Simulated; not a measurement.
# 1T-SnSSe bilayer, AA: gap against displacement field D/eps0, fitted and tested on a withheld row

System: 1T-SnSSe bilayer, AA, 2 Se, 2 Sn and 2 S in the cell. Cell as run: a = 3.750, b = 3.750, c = 46.088 Å, angles 90.0, 90.0, 120.0°, 6 atoms. From the study “The 1T-SnSSe bilayer (AA) between two gates”.

Method: plane-wave DFT, PBE-D3(BJ), built-in PAW; response to a displacement field between two gates. The program's warnings: xc potential rough in thin density. Spin-orbit coupling is left out, which matters for the bands of elements this heavy.

The smaller of the gaps on the path and on the k-mesh, counted as 0 under 0.03 eV.

Computed values, one withheld:

```csv
displacement field D/eps0 (V/nm),gap (eV)
-1.8095,?
0,0.8054
0.90476,0.7642
1.8095,0.7208
2.7143,0.6764
3.619,0.6317
```

Q: Choose a law, fit it, and give the withheld gap (displacement field D/eps0 = -1.8095 V/nm).

**Law.** A field shifts band edges to first order where they sit on different layers and to second order through mixing, so the gap is fitted as a parabola in the field. In symbols, E_g = c0 + c1 D + c2 D², with gap in eV.

**Fit.** Least squares on 5 rows gives c0 = 0.805597, c1 = -0.045574 and c2 = -6.9834e-4.

```csv
displacement field D/eps0 (V/nm),computed,fit,computed − fit
0,0.8054,0.80560,-0.00020
0.90476,0.7642,0.76379,0.00041
1.8095,0.7208,0.72084,-0.00004
2.7143,0.6764,0.67675,-0.00035
3.619,0.6317,0.63152,0.00018
```

The linear term is -0.0456 eV per V/nm and the quadratic one -7.0e-4 eV per (V/nm)².

**Prediction.** At displacement field D/eps0 = -1.8095 V/nm the law predicts 0.88578 eV. The computed value is 0.8688 eV, 0.01698 below the prediction (1.9 % of it). The row lies beyond the fitted rows, so this is an extrapolation. The miss is 63 times the rms residual of the fit, 0.00027.

So the prediction fails: the law follows the fitted rows but not this one.

Measured cost of this study's runs, whether or not they are used above (PBE-D3(BJ), SnSeS, 6 atoms, k-mesh 24×24×1, cutoff 420 eV), all on 4 threads of Intel Xeon at 2.50GHz (Skylake/Cascade Lake), shared host:

| run | runs | wall time |
| --- | --- | --- |
| SCF, bands and DOS | 3 | 2 to 2.4 min each |
| SCF and bands | 3 | 2.3 to 2.6 min each |

[Logs are printed without paths, hosts, clocks, repeated set-up lines and the standing remarks that a program may print on its own settings, such as how far it seeks lower states.]

[Hosts, paths, dates, database ids (printed as entryN), source tags and the programs' standing remarks are cut or masked in the printed files.]

[Maps of the electrostatic potential energy from the program leave out the sawtooth potential of an applied field or a dipole correction, so their vacuum need not be flat; planar profiles and work functions include it.]
